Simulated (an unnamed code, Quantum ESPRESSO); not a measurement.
# Al(100) under a row of overlayers, part 4 of 7

Wanted: work-function changes of Al(100) along a row of adsorbates.

Quantum ESPRESSO 7.5; plane-wave DFT, PBEsol, GBRV ultrasoft pseudopotentials; geometry by the unnamed code with PAW datasets.

So far. Step 6 (SCF with pw.x, H overlayer): The covered face stands at 3.99 eV against 4.24 eV when clean. Step 6 (SCF with pw.x, H overlayer): Inside the slab this potential holds the local part of the pseudopotentials, which can be repulsive at the nuclei; only its value in the vacuum has a meaning of its own.

### Step 7. Projected density of states, H overlayer

Input file H.pdos.in:

```
&projwfc
  prefix = 'H.esm'
  outdir = './out'
  filpdos = 'H.pdos'
  Emin = -12.148
  Emax = -0.148
  DeltaE = 0.1
  ngauss = 0
  degauss = 0.01
/
```

Run with:

```bash
$ OMP_NUM_THREADS=1 mpirun -n 2 projwfc.x -in H.pdos.in > H.pdos.out
```

Numbers of over 12 decimals in the logs are rounded to 6 here.

The program printed:

```text
[banner, memory and clock lines left out]
Program PROJWFC v.7.5 starts

          URL

     ./out/H.esm.save/

     IMPORTANT: XC functional enforced from input :
     Exchange-correlation= PBESOL
                           (   1   4  10   8   0   0   0)
     Any further DFT definition will be discarded
     Please, verify this is what you really want

     negative rho (up, down):  2.847E-04 0.000E+00

     Gaussian broadening (read from input): ngauss,degauss=   0    0.010000

     Calling projwave ....

  Problem Sizes
  natomwfc =           21
  nbnd     =           12
  nkstot   =           15
  npwx     =         3298
  nkb      =           47

     Atomic states used for projection
     (read from pseudopotential files):

     state #   1: atom   1 (Al ), wfc  1 (l=0 m= 1)
     state #   2: atom   1 (Al ), wfc  2 (l=1 m= 1)
     state #   3: atom   1 (Al ), wfc  2 (l=1 m= 2)
     state #   4: atom   1 (Al ), wfc  2 (l=1 m= 3)
     state #   5: atom   2 (Al ), wfc  1 (l=0 m= 1)
     state #   6: atom   2 (Al ), wfc  2 (l=1 m= 1)
     state #   7: atom   2 (Al ), wfc  2 (l=1 m= 2)
     state #   8: atom   2 (Al ), wfc  2 (l=1 m= 3)
     state #   9: atom   3 (Al ), wfc  1 (l=0 m= 1)
     state #  10: atom   3 (Al ), wfc  2 (l=1 m= 1)
     state #  11: atom   3 (Al ), wfc  2 (l=1 m= 2)
     state #  12: atom   3 (Al ), wfc  2 (l=1 m= 3)
     state #  13: atom   4 (Al ), wfc  1 (l=0 m= 1)
     state #  14: atom   4 (Al ), wfc  2 (l=1 m= 1)
     state #  15: atom   4 (Al ), wfc  2 (l=1 m= 2)
     state #  16: atom   4 (Al ), wfc  2 (l=1 m= 3)
     state #  17: atom   5 (Al ), wfc  1 (l=0 m= 1)
     state #  18: atom   5 (Al ), wfc  2 (l=1 m= 1)
     state #  19: atom   5 (Al ), wfc  2 (l=1 m= 2)
     state #  20: atom   5 (Al ), wfc  2 (l=1 m= 3)
     state #  21: atom   6 (H  ), wfc  1 (l=0 m= 1)

[... projections of each state ...]
Lowdin Charges:

     Atom #   1: total charge =   2.9539, s =  1.1002,
     Atom #   1: total charge =   2.9539, p =  1.8536, pz=  0.5721, px=  0.6408, py=  0.6408,
     Atom #   2: total charge =   2.9585, s =  0.9459,
     Atom #   2: total charge =   2.9585, p =  2.0126, pz=  0.6629, px=  0.6748, py=  0.6748,
     Atom #   3: total charge =   2.9608, s =  0.9172,
     Atom #   3: total charge =   2.9608, p =  2.0436, pz=  0.6830, px=  0.6803, py=  0.6803,
     Atom #   4: total charge =   2.9642, s =  0.9183,
     Atom #   4: total charge =   2.9642, p =  2.0459, pz=  0.6841, px=  0.6809, py=  0.6809,
     Atom #   5: total charge =   2.8436, s =  1.0554,
     Atom #   5: total charge =   2.8436, p =  1.7882, pz=  0.5549, px=  0.6167, py=  0.6167,
     Atom #   6: total charge =   1.0763, s =  1.0763,
     Atom #   6: total charge =   1.0763, p =  0.0000, pz=  0.0000, px=  0.0000, py=  0.0000,
     Spilling Parameter:   0.0152

Note: The following floating-point exceptions are signalling: IEEE_DIVIDE_BY_ZERO IEEE_UNDERFLOW_FLAG
Note: The following floating-point exceptions are signalling: IEEE_DIVIDE_BY_ZERO IEEE_UNDERFLOW_FLAG
```

Read from the output:

| Quantity | Value |
| --- | --- |
| spilling of the projection | 0.0152 |

Projected DOS an atom over height of the atomic layer and energy from the Fermi level. Columns are the atomic layers from the bottom up.

Ten even steps from '0' (0.03 states/eV) to '9' (0.83 states/eV), each cell a mean:
```
323140
855470
323420
954580
553330
335440
633330
523240
755551
433511
343340
333321
446531
422331
322311
132210
333331
233321
333341
111110
132230
221120
```
Columns: height of the atomic layer (Å) from -4.42 to 4.42 (not evenly spaced); rows upwards: energy from the Fermi level (eV) from -8.00 to 1.50.

The atomic orbitals miss 1.5 % of the occupied states; for empty states the projections can miss much more.

### Step 8. Geometry from the unnamed code, O overlayer

Level of this step: plane-wave DFT, PBE, unnamed-code PAW (unnamed code).

System of this step: Al(100), 5 layers, one monolayer of O on hollow sites. The cell holds 6 atoms: 5 Al and 1 O. Its edges and angles: a = 2.864 Å, b = 2.864 Å, c = 27.100 Å, α = 90.0°, β = 90.0°, γ = 90.0°. It derives from Al. Vacuum lies along c.

Input file input.yaml:

```yaml
crystal:
  lattice:
    - [2.8637824638, 0.0, 0.0]
    - [0.0, 2.8637824638, 0.0]
    - [0.0, 0.0, 27.1]
  atoms:
    - { symbol: Al, position: [0.0, 0.0, 0.3062730627] }
    - { symbol: Al, position: [0.5, 0.5, 0.38099631] }
    - { symbol: Al, position: [0.0, 0.0, 0.4557195572] }
    - { symbol: Al, position: [0.5, 0.5, 0.5304428044] }
    - { symbol: Al, position: [0.0, 0.0, 0.6051660517] }
    - { symbol: O, position: [0.5, 0.5, 0.6312585528] }
kpoints:
  mp_grid: { grid: [8, 8, 1] }
hamiltonian:
  xc: pbe
scf:
  occupations: { method: fermi_dirac, width: 0.1 }
  convergence: { dr2_threshold: 1.0e-08 }
efield:
  axis: 3
  dipole_correction: true
  ramp_position: 0.97
  ramp_width: 0.04
relax:
  f_tol: 0.01
  constraints: [{ sites: [0, 1, 2] }]
output:
  write_potential: true
  write_density: true
  volumetric_format: npy
```

Run with:

```bash
$ dft run input.yaml --threads 2 --pin off --max-ram 4096MiB --backend cpu --events-out ev --progress --plain --runs-dir out
```

The program printed:

```text
[...]
Crystal: 6 atoms, lattice volume = 222.254 Å³
Basis set: ecut = 420 eV, 4343 PW (Γ), exchange–correlation on 40×40×384 points (8 copies of the dense FFT grid, shifted against one another)
Bands: 17, of which v1, the nominal top of the filled ones, is band 11 counted from 1 (10 counted from 0)
Symmetry: 8 space group operations
[...]
F+E_penalty+E_count = -3255.05009515 eV   max|allowed force component| = 2.972e-3 eV/Å
  atoms:
    - { symbol: Al, position: [0.0, 0.0, 0.3062730627] }
    - { symbol: Al, position: [0.5, 0.5, 0.380996] }
    - { symbol: Al, position: [0.0, 0.0, 0.455720] }
    - { symbol: Al, position: [0.5, 0.5, 0.532083] }
    - { symbol: Al, position: [0, 0.0, 0.615667] }
    - { symbol: O, position: [0.5, 0.5, 0.637076] }
[key lines of the parts left out:]
SCF converged after 6 iterations
Free energy (F): -3255.050095 eV
Fermi energy:    0.898665 eV
Dipole field:    D = 0.017404 V/Å  (p = 0.021377 e·Å, saw-weighted, corrected)
Work function:   Φ+ = 3.8276 eV   Φ− = 4.2992 eV
```

It took 19 s on 2 threads; peak memory 0.39 GiB.

The steps of the relaxation:

```
step  energy less that of the first step (eV)  largest force component (eV/Å)
   1                                   0.0000                          1.4031
   2                                  -0.1109                          0.2184
   3                                  -0.1170                          0.0646
   4                                  -0.1174                          0.0030
```

The atoms that moved most (Å):

```
atom     dx     dy     dz  length
 Al5  0.000  0.000  0.285   0.285
  O6  0.000  0.000  0.158   0.158
 Al4  0.000  0.000  0.044   0.044
```

The relaxation lowers the energy by 20 meV an atom. Held were the atoms numbered 1, 2 and 3; the forces quoted are those on the free ones.

Numbers from this step:

| Quantity | Value |
| --- | --- |
| free energy | -3255.0501 eV |
| energy at zero smearing | -3255.0166 eV |
| smearing term TS | 0.06694 eV |
| Fermi energy | 0.8987 eV |
| work function of the upper face | 3.828 eV |
| work function of the lower face | 4.299 eV |
| dipole along the normal | 0.02138 e·Å |

(Part 4 of 7 ends here.)

[Logs are printed without paths, hosts, clocks, repeated set-up lines and the standing remarks that a program may print on its own settings, such as how far it seeks lower states.]

[Hosts, paths, dates, database ids (printed as entryN), source tags and the programs' standing remarks are cut or masked in the printed files.]

[Maps of the electrostatic potential energy from the unnamed code leave out the sawtooth potential of an applied field or a dipole correction, so their vacuum need not be flat; planar profiles and work functions include it.]
